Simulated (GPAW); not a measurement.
# Near-edge structure at the K K edge of K3ClO (Pm), part 3 of 5

Aim: the near-edge shape at the K K edge of K3ClO (Pm), and what the core hole does to it.

GPAW 26.7.0; X-ray absorption from dipole matrix elements to empty bands, plane-wave PAW LDA.

So far. Step 4 (Spectrum without a core hole, K atom 2): Main maxima below 30 eV (height): 4.4 eV (1.76), 5.8 eV (1.25), 8.6 eV (0.71), 15.6 eV (1.87) and 21.0 eV (1.20). 

## (6) Spectrum with FCH, K atom 1

The holes are 7.2 Å apart. In GPAW the data set carries the hole's charge, so charge=0 means a charged cell and charge=-1 a neutral one. The excited electron is left out and a uniform background balances the charge. After the field has converged, empty bands are computed with the density fixed and the dipole matrix elements are summed.

Input file xas.py:

```python
import numpy as np
from ase import Atoms
from ase.parallel import parprint, paropen
from gpaw import GPAW, PW, FermiDirac, Mixer, MixerDif, setup_paths
from gpaw.test import gen
setup_paths.insert(0, '.')
gen('K', name='fch1s', xcname='LDA', corehole=(1, 0, 1), write_xml=True)
from gpaw.mpi import world
world.barrier()

atoms = Atoms('K6Cl2O2',
    cell=[[5.10299038, 0, 5.14652504],
     [-5.14394718, 5.13676547, 0],
     [-5.14394718, -5.13676547, 0]],
    scaled_positions=[[0.02905632, 0.75652316, 0.75652316],
     [0.02905632, 0.25652316, 0.25652316],
     [0.96900341, 0.73301376, 0.23301376],
     [0.96900341, 0.23301376, 0.73301376],
     [0.50022143, 0.22965659, 0.22965659],
     [0.50022143, 0.7296566, 0.7296566],
     [0.5016102, 0.25161654, 0.75161654],
     [0.5016102, 0.75161654, 0.25161654],
     [0.00010864, 0.99303895, 0.99303895],
     [0.00010864, 0.49303895, 0.49303895]],
    pbc=True)
atoms.calc = calc = GPAW(legacy_gpaw=True, mode=PW(500, force_complex_dtype=True), xc='LDA', setups={0: 'fch1s'},
    kpts={'size': (3, 2, 2), 'gamma': True}, occupations=FermiDirac(0.02),
    charge=0, mixer=Mixer(0.1, 5, 50), maxiter=150,
    convergence={'density': 0.0001, 'eigenstates': 1e-6}, txt='scf.txt')
energy = atoms.get_potential_energy() + calc.get_reference_energy()
ef = calc.get_fermi_level()
out = dict(energy=energy, fermi=ef, forces=atoms.get_forces().tolist())
parprint(f'all-electron energy {energy:.4f} eV, Fermi level {ef:.4f} eV')
ev = np.array([[calc.get_eigenvalues(k, s) for k in range(len(calc.get_ibz_k_points()))] for s in range(calc.get_number_of_spins())])
out['homo'], out['lumo'], out['counts'] = ev[ev < ef].max(), ev[ev > ef].min(), sorted(set((ev < ef).sum((0, 2)).tolist()))
out['filled'] = (ev[:, 0] < ef).sum(1).tolist()

from ase.units import Ha
from gpaw.xas import dipole_matrix_elements
nb = int(calc.get_number_of_electrons() / 2) + 164
top, nb = nb, nb + 8 + nb // 12
nscf = calc.fixed_density(kpts={'size': (3, 3, 3), 'gamma': True}, nbands=nb,
    convergence={'bands': top, 'eigenstates': 1e-5}, maxiter=60, txt='nscf.txt')
cell = atoms.cell.array
ops = [cell.T @ U.T @ np.linalg.inv(cell.T) for U in nscf.wfs.kd.symmetry.op_scc]
filled = [40]  # bands filled in the ground state, by spin
E = np.arange(-6, 34, 0.1)
fwhm = np.interp(E, [4, 25], [0.9, 3.5])
Y, X, zero, highest = 0, 0, 1e9, 1e9
for spin in range(nscf.get_number_of_spins()):
    wfs = nscf.wfs
    A = dipole_matrix_elements(wfs.setups[0])
    eps = np.zeros((wfs.kd.nibzkpts, nb))
    d = np.zeros((3, A.shape[1], wfs.kd.nibzkpts, nb), complex)
    for kpt in wfs.kpt_u:
        if kpt.s == spin and 0 in kpt.P_ani:
            eps[kpt.k] = kpt.eps_n * Ha
            d[:, :, kpt.k] = (kpt.weight * wfs.nspins / 2) ** 0.5 * np.inner(A, kpt.P_ani[0])
    world.sum(eps)
    world.sum(d)
    T = np.einsum('amkn,bmkn->abkn', d, d.conj()).real
    T = sum(np.einsum('ai,ijkn,bj->abkn', R, T, R) for R in ops) / len(ops)
    empty = np.ones_like(eps, bool) & (np.arange(nb) >= filled[spin])
    zero, highest = min(zero, eps[empty].min()), min(highest, eps[:, top - 1].min())
    lines = [(eps, T, empty)] if spin == 0 else lines + [(eps, T, empty)]
for eps, T, empty in lines:
    f = np.einsum('aakn->akn', T).reshape(3, -1)
    x = eps.ravel() - zero
    w = np.interp(x, E, fwhm) / 2.35482
    g = np.exp(-0.5 * ((E[:, None] - x) / w) ** 2) / (w * (2 * np.pi) ** 0.5)
    Y = Y + (f * empty.ravel()) @ g.T
    X = X + (f * ~empty.ravel()) @ g.T
out.update(E=E.round(2).tolist(), xas=Y.tolist(), xes=X.tolist(), zero=zero, valid=highest - zero, nk=len(eps), nb=nb)
for i in range(0, len(E), 10):
    parprint(f'{E[i]:7.2f}', *(f'{v:10.3e}' for v in Y[:, i]))
import json
with paropen('out.json', 'w') as f:
    json.dump(out, f)
```

Run with:

```console
OMP_NUM_THREADS=1 mpirun -n 4 gpaw python xas.py
```

Numbers of over 12 decimals in the logs are rounded to 6 here.

What it wrote:

```text
Input parameters:
  convergence: {density: 0.0001,
                eigenstates: 1e-06}
  kpts: {gamma: True,
         size: (3, 2, 2)}
  maxiter: 150
  mixer: {backend: pulay,
          beta: 0.1,
          method: separate,
          nmaxold: 5,
          weight: 50}
  mode: {ecut: 500.0,
         force_complex_dtype: True,
         name: pw}
  occupations: {fixmagmom: False,
                name: fermi-dirac,
                width: 0.02}
  setups: {0: fch1s}

Initialize ...

[... PAW data sets ...]

Reference energy: -123518.906221  # eV

Spin-paired calculation

[... convergence settings ...]
Symmetries present (total): 2
  [... symmetry matrices ...]

12 k-points: 3 x 2 x 2 Monkhorst-Pack grid + [0.000000,1/4,1/4]
6 k-points in the irreducible part of the Brillouin zone
       k-points in crystal coordinates                weights
   0:     0.00000000    0.00000000    0.00000000          1/12
   1:     0.00000000    0.50000000    0.00000000          2/12
   2:     0.00000000    0.50000000    0.50000000          1/12
   3:     0.33333333    0.00000000    0.00000000          2/12
   4:     0.33333333    0.50000000    0.00000000          4/12
   5:     0.33333333    0.50000000    0.50000000          2/12

Wave functions: Plane wave expansion
  Cutoff energy: 500.000 eV
  Number of coefficients (min, max): 6867, 6925
  Pulay-stress correction: 0.000000 eV/Ang^3 (de/decut=0.000000)
  Using FFTW library
  Wavefunction extrapolation:
    Improved wavefunction reuse through dual PAW basis

Occupation numbers: Fermi-Dirac:
  width: 0.0200  # eV

Eigensolver
   Davidson(niter=2)

Densities:
  Coarse grid: 40*40*40 grid
  Fine grid: 80*80*80 grid
  Total Charge: 1.000000

Density mixing:
  Method: separate
  Backend: pulay
  Linear mixing parameter: 0.1
  old densities: 5
  Width of damping distribution: 1.1
  Damping of long wavelength oscillations: 50

[... Hamiltonian set-up ...]
Number of atoms: 10
Number of atomic orbitals: 46
Number of bands in calculation: 46
Number of valence electrons: 80
Bands to converge: occupied

... initialized

Initializing position-dependent things.

Density initialized from atomic densities
Creating initial wave functions:
  46 bands from LCAO basis set

                                   K

                             Cl K
                      K           K

                          Cl
               K            K
         O           O

Atomic positions and initial magnetic moments

Positions:
   0 K     -7.634756   -0.000000    0.149539    ( 0.0000,  0.0000,  0.0000)
   1 K     -2.490809   -0.000000    0.149539    ( 0.0000,  0.0000,  0.0000)
   2 K     -0.024379    2.568383    4.987000    ( 0.0000,  0.0000,  0.0000)
   3 K     -0.024379   -2.568383    4.987000    ( 0.0000,  0.0000,  0.0000)
   4 K      0.189942    0.000000    2.574402    ( 0.0000,  0.0000,  0.0000)
   5 K     -4.954005   -0.000000    2.574402    ( 0.0000,  0.0000,  0.0000)
   6 Cl    -2.600866   -2.568383    2.581549    ( 0.0000,  0.0000,  0.0000)
   7 Cl    -2.600866    2.568383    2.581549    ( 0.0000,  0.0000,  0.0000)
   8 O    -10.215725   -0.000000    0.000559    ( 0.0000,  0.0000,  0.0000)
   9 O     -5.071778    0.000000    0.000559    ( 0.0000,  0.0000,  0.0000)

Unit cell:
           periodic     x           y           z      points  spacing
  1. axis:    yes    5.102990    0.000000    5.146525    40     0.1287
  2. axis:    yes   -5.143947    5.136765    0.000000    40     0.1488
  3. axis:    yes   -5.143947   -5.136765    0.000000    40     0.1488

  Lengths:   7.247567   7.269563   7.269563
  Angles:   89.919951 119.882269 119.882269

Effective grid spacing dv^(1/3) = 0.1620

iter:   1   -59.549321
iter:   2   -54.527961   -0.90  -1.11
iter:   3   -50.161809   -0.55  -1.19
iter:   4   -50.513819   -1.44  -1.36
iter:   5   -49.422383   -1.21  -1.44
iter:   6   -50.170548   -0.92  -1.89
iter:   7   -49.423636   -1.58  -1.65
iter:   8   -49.770173   -1.38  -1.95
iter:   9   -49.447310   -2.09  -1.89
iter:  10   -49.444249   -1.90  -2.27
iter:  11   -49.416772c  -2.92  -2.43
iter:  12   -49.417128c  -3.22  -2.79
iter:  13   -49.417596c  -3.69  -3.02
iter:  14   -49.416731c  -4.52  -3.08
iter:  15   -49.416619c  -4.62  -3.30
iter:  16   -49.416687c  -5.49  -3.48
iter:  17   -49.416598c  -5.38  -3.45
iter:  18   -49.416605c  -5.37  -3.57
iter:  19   -49.416628c  -5.16  -3.67
iter:  20   -49.416592c  -5.70  -3.71
iter:  21   -49.416631c  -5.32  -4.02c
iter:  22   -49.416593c  -5.68  -3.87
iter:  23   -49.416595c  -7.17c -4.58c

Converged after 23 iterations.

Dipole moment: (-3.979240, -0.000000, 0.314285) |e|*Ang

Energy contributions relative to reference atoms: (reference = -123518.906221)

Kinetic:        -24.379867
Potential:      +18.589502
External:        +0.000000
XC:             -39.359491
Entropy (-ST):   -0.000000
Local:           -4.266740
SIC:             +0.000000
--------------------------
Free energy:    -49.416595
Extrapolated:   -49.416595

Showing only first 2 kpts
 Kpt  Band  Eigenvalues  Occupancy
  0    38      2.40223    2.00000
  0    39      2.41591    2.00000
  0    40      3.23646    0.00000
  0    41      4.72602    0.00000

  1    38      1.93257    2.00000
  1    39      1.96155    2.00000
  1    40      4.40281    0.00000
[...]
Fermi level: 2.83172

Gap: 0.821 eV
Transition (v -> c):
  (s=0, k=0, n=39, [0.00, 0.00, 0.00]) -> (s=0, k=0, n=40, [0.00, 0.00, 0.00])
No difference between direct/indirect transitions

Forces in eV/Ang:
  0 K     0.04653    0.00000   -0.11331
  1 K     0.00867    0.00000   -0.03076
  2 K     0.03468    0.03642   -0.00709
  3 K     0.03468   -0.03642   -0.00709
  4 K    -0.09942    0.00000    0.09942
  5 K     0.01012    0.00000   -0.01981
  6 Cl    0.00337   -0.09857   -0.06466
  7 Cl    0.00337    0.09857   -0.06466
  8 O     1.98611    0.00000    0.09892
  9 O    -2.02827    0.00000    0.10887
Scalar-relativistic atomic LDA calculation for K (Potassium, Z=19)
Core hole in 1s state (1s occupation: 1.0)
600 radial gridpoints.
|------------------------------------------------|
|------------------------------------------------|
[... the atom generator's iteration count ...]

Energy contributions:
-------------------------
Kinetic:     +469.366302
XC:           -26.651020
Potential:   -910.221085
-------------------------
Total:       -467.505804

state      eigenvalue         ekin         rmax
-----------------------------------------------
1s^1.0 :  -137.009401   178.002510        0.053
2s^2.0 :   -14.952275    30.996296        0.308
2p^6.0 :   -12.557947    30.837461        0.248
3s^2.0 :    -1.923222     6.111175        1.010
3p^6.0 :    -1.291340     5.210461        1.046
4s^1.0 :    -0.332521     0.861316        3.154
-----------------------------------------------
(units: Bohr and Hartree)

Generating PAW setup
Kinetic energy of the core from tauc = 426.649692
Cutoffs:
rc(s)=2.120
rc(p)=2.090
rc(d)=1.770
rc(vbar)=2.070
rc(comp)=2.090
rc(nct)=2.120

Kinetic energy of the core states: 425.019867
Charge: 1.0
Core electrons: 9.0
Valence electrons: 9.0
Pseudo-core charge: 0.000157
Shape function alpha=2.289
Pseudo-electron charge 6.225162
state    eigenvalue         norm
--------------------------------
3s(2) :    -1.923222     0.851849
4s(1) :    -0.332521     0.979351
3p(6) :    -1.291340     0.590326
*p    :    -0.291340
*d    :     0.000000
--------------------------------

Diagonalizing with gridspacing h=0.050

state   all-electron     PAW
-------------------------------
3s:      -1.923222    -1.923900
3p:      -1.291340    -1.292876
*d:                   -0.316348
*f:                   -0.033378
-------------------------------
all-electron energy -123568.3228 eV, Fermi level 2.8317 eV
[...]
31.00  9.023e-07  8.575e-07  9.381e-07
  32.00  7.813e-07  7.978e-07  8.624e-07
  33.00  6.897e-07  8.171e-07  8.407e-07
```

Wall time 2.1 min (4 MPI ranks of Arm Neoverse V2, shared host); peak memory 0.38 GiB; 8.5 min of CPU time.

The K K spectrum, K atom 1, full core hole (charged cell) (energy from the lowest empty level; intensity scaled to a mean of 1 over the first 20 eV; polarised curves are means over the symmetry-equivalent atoms):

| E (eV) | isotropic | ε ∥ x | ε ∥ y | ε ∥ z |
| --- | --- | --- | --- | --- |
| -2.00 | 0.00 | 0.00 | 0.00 | 0.00 |
| -1.25 | 0.00 | 0.00 | 0.00 | 0.00 |
| -0.50 | 0.00 | 0.00 | 0.00 | 0.00 |
| 0.25 | 0.02 | 0.01 | 0.02 | 0.02 |
| 1.00 | 0.11 | 0.02 | 0.15 | 0.15 |
| 1.75 | 0.43 | 0.04 | 0.62 | 0.63 |
| 2.50 | 0.77 | 0.17 | 1.07 | 1.08 |
| 3.25 | 1.36 | 0.27 | 1.88 | 1.94 |
| 4.00 | 1.70 | 0.52 | 2.33 | 2.26 |
| 4.75 | 1.41 | 0.96 | 1.62 | 1.66 |
| 5.50 | 1.09 | 1.44 | 0.89 | 0.94 |
| 6.25 | 0.80 | 1.00 | 0.70 | 0.69 |
| 7.00 | 0.46 | 0.58 | 0.41 | 0.41 |
| 7.75 | 0.48 | 0.46 | 0.49 | 0.48 |
| 8.50 | 0.72 | 0.41 | 0.90 | 0.84 |
| 9.25 | 0.71 | 0.24 | 0.97 | 0.93 |
| 10.00 | 0.68 | 0.33 | 0.85 | 0.87 |
| 10.75 | 0.86 | 0.78 | 0.88 | 0.90 |
| 11.50 | 1.05 | 1.52 | 0.82 | 0.82 |
| 12.25 | 1.34 | 2.18 | 0.92 | 0.91 |
| 13.00 | 1.68 | 2.54 | 1.26 | 1.24 |
| 13.75 | 1.90 | 2.54 | 1.58 | 1.57 |
| 14.50 | 1.81 | 2.13 | 1.66 | 1.65 |
| 15.25 | 1.52 | 1.63 | 1.48 | 1.46 |
| 16.00 | 1.26 | 1.30 | 1.26 | 1.23 |
| 16.75 | 1.09 | 1.10 | 1.08 | 1.07 |
| 17.50 | 0.96 | 0.98 | 0.94 | 0.96 |
| 18.25 | 0.87 | 0.90 | 0.83 | 0.89 |
| 19.00 | 0.83 | 0.86 | 0.78 | 0.84 |
| 19.75 | 0.82 | 0.86 | 0.77 | 0.82 |
| 20.50 | 0.83 | 0.89 | 0.78 | 0.81 |
| 21.25 | 0.82 | 0.90 | 0.77 | 0.79 |
| 22.00 | 0.80 | 0.85 | 0.77 | 0.79 |
| 22.75 | 0.81 | 0.75 | 0.82 | 0.84 |
| 23.50 | 0.86 | 0.68 | 0.96 | 0.95 |
| 24.25 | 0.94 | 0.66 | 1.11 | 1.06 |
| 25.00 | 1.01 | 0.69 | 1.20 | 1.12 |
| 25.75 | 1.04 | 0.74 | 1.23 | 1.14 |
| 26.50 | 1.07 | 0.82 | 1.24 | 1.16 |
| 27.25 | 1.11 | 0.91 | 1.24 | 1.18 |
| 28.00 | 1.15 | 1.00 | 1.23 | 1.20 |
| 28.75 | 1.14 | 1.05 | 1.18 | 1.19 |
| 29.50 | 1.09 | 1.05 | 1.08 | 1.13 |
| 30.25 | 1.00 | 1.00 | 0.97 | 1.04 |
| 31.00 | 0.91 | 0.91 | 0.87 | 0.95 |

Main maxima below 30 eV (height): 3.8 eV (1.74), 8.8 eV (0.75), 13.9 eV (1.91) and 28.3 eV (1.15). 

The hole costs E(hole) − E(ground) = 3607.80 eV, and the lowest empty level of the hole cell on the spectrum's mesh lies at 3.24 eV, which puts the zero at 3611.04 eV. One term is added: -19.73 eV, since the hole is spin-paired here and a spin-polarised one costs that much less in the free atom (computed apart). The photon energy is then 3591.31 eV. The tabulated edge of the element is 3608.4 eV. The functional and the charged cell's background leave an error in such absolute values: in the free atom LDA prices this hole 11.1 eV below PBE (computed apart), and PBE is itself good to a few eV.

## (7) Spectrum with FCH, K atom 2

The holes are 7.2 Å apart. The excited electron is left out and a uniform background balances the charge. After the field has converged, empty bands are computed with the density fixed and the dipole matrix elements are summed.

xas.py: that of step 6 with these lines changed.

```diff
@@ -25,3 +25,3 @@
     pbc=True)
-atoms.calc = calc = GPAW(legacy_gpaw=True, mode=PW(500, force_complex_dtype=True), xc='LDA', setups={0: 'fch1s'},
+atoms.calc = calc = GPAW(legacy_gpaw=True, mode=PW(500, force_complex_dtype=True), xc='LDA', setups={2: 'fch1s'},
     kpts={'size': (3, 2, 2), 'gamma': True}, occupations=FermiDirac(0.02),
@@ -51,3 +51,3 @@
     wfs = nscf.wfs
-    A = dipole_matrix_elements(wfs.setups[0])
+    A = dipole_matrix_elements(wfs.setups[2])
     eps = np.zeros((wfs.kd.nibzkpts, nb))
@@ -55,5 +55,5 @@
     for kpt in wfs.kpt_u:
-        if kpt.s == spin and 0 in kpt.P_ani:
+        if kpt.s == spin and 2 in kpt.P_ani:
             eps[kpt.k] = kpt.eps_n * Ha
-            d[:, :, kpt.k] = (kpt.weight * wfs.nspins / 2) ** 0.5 * np.inner(A, kpt.P_ani[0])
+            d[:, :, kpt.k] = (kpt.weight * wfs.nspins / 2) ** 0.5 * np.inner(A, kpt.P_ani[2])
     world.sum(eps)
```

What it wrote:

```text
Input parameters:
  convergence: {density: 0.0001,
                eigenstates: 1e-06}
  kpts: {gamma: True,
         size: (3, 2, 2)}
  maxiter: 150
  mixer: {backend: pulay,
          beta: 0.1,
          method: separate,
          nmaxold: 5,
          weight: 50}
  mode: {ecut: 500.0,
         force_complex_dtype: True,
         name: pw}
  occupations: {fixmagmom: False,
                name: fermi-dirac,
[...]
*p    :    -0.291340
*d    :     0.000000
--------------------------------

Diagonalizing with gridspacing h=0.050

state   all-electron     PAW
-------------------------------
3s:      -1.923222    -1.923900
3p:      -1.291340    -1.292876
*d:                   -0.316348
*f:                   -0.033378
-------------------------------
all-electron energy -123568.3422 eV, Fermi level 2.8307 eV
[...]
32.00  8.051e-07  7.804e-07  8.577e-07
  33.00  8.093e-07  6.827e-07  8.252e-07
[key lines of the parts left out:]
Converged after 23 iterations.
Dipole moment: (-2.358637, 1.200575, 0.535226) |e|*Ang
Free energy:    -49.436024
Fermi level: 2.83068
```

Run time: 3 min. Hardware: 4 MPI ranks; peak memory 0.5 GiB; 12 min of CPU time.

The K K spectrum, K atom 2, full core hole (charged cell) (energy from the lowest empty level; intensity scaled to a mean of 1 over the first 20 eV; polarised curves are means over the symmetry-equivalent atoms):

| E (eV) | isotropic | ε ∥ x | ε ∥ y | ε ∥ z |
| --- | --- | --- | --- | --- |
| -2.0 | 0.00 | 0.00 | 0.00 | 0.00 |
| -1.5 | 0.00 | 0.00 | 0.00 | 0.00 |
| -1.0 | 0.00 | 0.00 | 0.00 | 0.00 |
| -0.5 | 0.00 | 0.00 | 0.00 | 0.00 |
| 0.0 | 0.00 | 0.01 | 0.00 | 0.01 |
| 0.5 | 0.04 | 0.05 | 0.01 | 0.05 |
| 1.0 | 0.11 | 0.15 | 0.02 | 0.15 |
| 1.5 | 0.26 | 0.39 | 0.02 | 0.39 |
| 2.0 | 0.62 | 0.88 | 0.08 | 0.90 |
| 2.5 | 0.77 | 1.05 | 0.18 | 1.08 |
| 3.0 | 1.05 | 1.44 | 0.23 | 1.49 |
| 3.5 | 1.60 | 2.22 | 0.34 | 2.23 |
| 4.0 | 1.71 | 2.35 | 0.51 | 2.28 |
| 4.5 | 1.49 | 1.90 | 0.75 | 1.82 |
| 5.0 | 1.32 | 1.34 | 1.23 | 1.38 |
| 5.5 | 1.08 | 0.89 | 1.43 | 0.93 |
| 6.0 | 0.89 | 0.77 | 1.13 | 0.76 |
| 6.5 | 0.69 | 0.60 | 0.86 | 0.59 |
| 7.0 | 0.46 | 0.39 | 0.57 | 0.40 |
| 7.5 | 0.41 | 0.39 | 0.44 | 0.41 |
| 8.0 | 0.56 | 0.61 | 0.46 | 0.61 |
| 8.5 | 0.73 | 0.92 | 0.39 | 0.89 |
| 9.0 | 0.76 | 1.04 | 0.26 | 0.98 |
| 9.5 | 0.69 | 0.95 | 0.22 | 0.90 |
| 10.0 | 0.69 | 0.87 | 0.33 | 0.87 |
| 10.5 | 0.79 | 0.88 | 0.59 | 0.91 |
| 11.0 | 0.92 | 0.86 | 1.02 | 0.90 |
| 11.5 | 1.06 | 0.81 | 1.53 | 0.84 |
| 12.0 | 1.24 | 0.86 | 1.99 | 0.86 |
| 12.5 | 1.46 | 1.03 | 2.32 | 1.02 |
| 13.0 | 1.68 | 1.26 | 2.52 | 1.26 |
| 13.5 | 1.86 | 1.48 | 2.61 | 1.49 |
| 14.0 | 1.92 | 1.63 | 2.52 | 1.63 |
| 14.5 | 1.84 | 1.66 | 2.22 | 1.63 |
| 15.0 | 1.64 | 1.57 | 1.83 | 1.53 |
| 15.5 | 1.43 | 1.41 | 1.50 | 1.37 |
| 16.0 | 1.26 | 1.26 | 1.27 | 1.24 |
| 16.5 | 1.13 | 1.13 | 1.13 | 1.13 |
| 17.0 | 1.03 | 1.02 | 1.03 | 1.03 |
| 17.5 | 0.94 | 0.93 | 0.96 | 0.95 |
| 18.0 | 0.88 | 0.85 | 0.90 | 0.88 |
| 18.5 | 0.83 | 0.80 | 0.86 | 0.83 |
| 19.0 | 0.81 | 0.78 | 0.85 | 0.81 |
| 19.5 | 0.81 | 0.78 | 0.86 | 0.80 |
| 20.0 | 0.83 | 0.79 | 0.89 | 0.81 |
| 20.5 | 0.84 | 0.80 | 0.91 | 0.81 |
| 21.0 | 0.84 | 0.80 | 0.92 | 0.81 |
| 21.5 | 0.83 | 0.79 | 0.90 | 0.81 |
| 22.0 | 0.82 | 0.79 | 0.86 | 0.81 |
| 22.5 | 0.82 | 0.82 | 0.79 | 0.84 |
| 23.0 | 0.83 | 0.88 | 0.73 | 0.90 |
| 23.5 | 0.87 | 0.96 | 0.68 | 0.97 |
| 24.0 | 0.92 | 1.05 | 0.66 | 1.05 |
| 24.5 | 0.97 | 1.13 | 0.67 | 1.11 |
| 25.0 | 1.00 | 1.18 | 0.69 | 1.14 |
| 25.5 | 1.02 | 1.20 | 0.73 | 1.15 |
| 26.0 | 1.04 | 1.21 | 0.77 | 1.15 |
| 26.5 | 1.06 | 1.21 | 0.82 | 1.16 |
| 27.0 | 1.09 | 1.23 | 0.88 | 1.17 |
| 27.5 | 1.12 | 1.24 | 0.95 | 1.18 |
| 28.0 | 1.15 | 1.24 | 1.00 | 1.20 |
| 28.5 | 1.15 | 1.22 | 1.05 | 1.19 |
| 29.0 | 1.14 | 1.17 | 1.07 | 1.17 |
| 29.5 | 1.10 | 1.10 | 1.06 | 1.13 |
| 30.0 | 1.05 | 1.03 | 1.03 | 1.08 |
| 30.5 | 0.98 | 0.95 | 0.98 | 1.02 |
| 31.0 | 0.92 | 0.89 | 0.92 | 0.96 |

Main maxima below 30 eV (height): 3.8 eV (1.73), 8.8 eV (0.77), 14.0 eV (1.92) and 28.4 eV (1.15). 

The hole costs E(hole) − E(ground) = 3607.78 eV, and the lowest empty level of the hole cell on the spectrum's mesh lies at 3.24 eV, which puts the zero at 3611.02 eV. With the free-atom term of -19.73 eV for this edge, the photon energy is 3591.29 eV.

(Part 3 of 5 ends here.)

[Banner, clock and machine lines of the logs are left out without a mark of their own.]

[Logs are printed without paths, hosts, clocks, repeated set-up lines and the standing remarks that a program may print on its own settings, such as how far it seeks lower states.]

[Hosts, paths, dates, database ids (printed as entryN), source tags and the programs' standing remarks are cut or masked in the printed files.]

[Lists of maxima count a maximum above −3 eV only where it reaches 4 % of the highest in the window and stands out from its surroundings by 2 % of it (1.5 % where it reaches 55 %); shoulders and weaker maxima are passed over, and of the rest the first, up to two pre-edge ones and the few strongest are named.]
